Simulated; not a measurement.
## 2H-WSTe 3 layers, 2H (AA'): dipole of the cell against applied field, fitted and tested on a withheld row

System: 2H-WSTe 3 layers, 2H (AA'), 3 Te, 3 W and 3 S in the cell. Cell as run: a = 3.325, b = 3.325, c = 34.326 Å, angles 90.0, 90.0, 120.0°, 9 atoms. From the study “3-layer 2H-WSTe (2H stacking) in a perpendicular field”.

Method: plane-wave DFT, PBE-D3(BJ), built-in PAW (set soft_1); response to a field along the normal, atoms held; PAW set soft_1. The program's warnings: vacuum below Fermi and xc potential rough in thin density. There is no gap over 0.03 eV, with or without the field. The main runs have no spin polarisation; a magnetic state could lie lower and would change these results. Spin-orbit coupling is left out, which matters for the bands of elements this heavy.

Results; the value marked ? is withheld:

```
applied field (V/Å)  dipole of the cell (e·Å)
               -0.1                   -0.2367
                  0                         ?
                0.1                   -0.0379
                0.2                    0.0616
                0.3                    0.1613
```

Fit the rows given and predict the dipole of the cell at applied field = 0 V/Å.

**Law.** In a weak field the induced dipole is proportional to the field, so the points should lie on a straight line whose intercept is the permanent dipole. In symbols, p = c0 + c1 F, with dipole of the cell in e·Å.

**Fit.** Least squares on 4 rows: the means are 0.125 for F and -0.012925 for the value; the sums about the means are Sxx = 0.0875 and Sxy = 0.0870525. So c1 = Sxy/Sxx = 0.994886 and c0 = -0.012925 − c1 × 0.125 = -0.137286.

```
applied field (V/Å)  computed       fit  computed − fit
               -0.1   -0.2367  -0.23677         0.00007
                0.1   -0.0379  -0.03780        -0.00010
                0.2    0.0616   0.06169        -0.00009
                0.3    0.1613   0.16118         0.00012
```

The slope, 0.995 e Å²/V, is the response of the cell; times 14.40 eV Å it is a polarisability volume α of 14.3 Å³. Over the cell's area of 9.572 Å², 4πα/A = 18.8 Å, which in a slab model is d (1 − 1/ε).

**Prediction.** At applied field = 0 V/Å the law predicts -0.13729 e·Å. The computed value is -0.1374 e·Å, 0.00011 below the prediction (0.1 % of it). The row lies between fitted rows, so this is an interpolation. The miss is about equal to the rms residual of the fit, 0.00010.

Measured cost of this study's runs, whether or not they are used above (PBE-D3(BJ), TeWS, 9 atoms, k-mesh 18×18×1, cutoff 420 eV), all on 4 threads of Arm Neoverse V2, shared host:

| run | runs | wall time |
| --- | --- | --- |
| SCF, bands and DOS | 1 | 43 s |
| SCF and bands | 4 | 43 to 44 s each |

[Logs are printed without paths, hosts, clocks, repeated set-up lines and the standing remarks that a program may print on its own settings, such as how far it seeks lower states.]

[Hosts, paths, dates, database ids (printed as entryN), source tags and the programs' standing remarks are cut or masked in the printed files.]

[Maps of the electrostatic potential energy from the program leave out the sawtooth potential of an applied field or a dipole correction, so their vacuum need not be flat; planar profiles and work functions include it.]
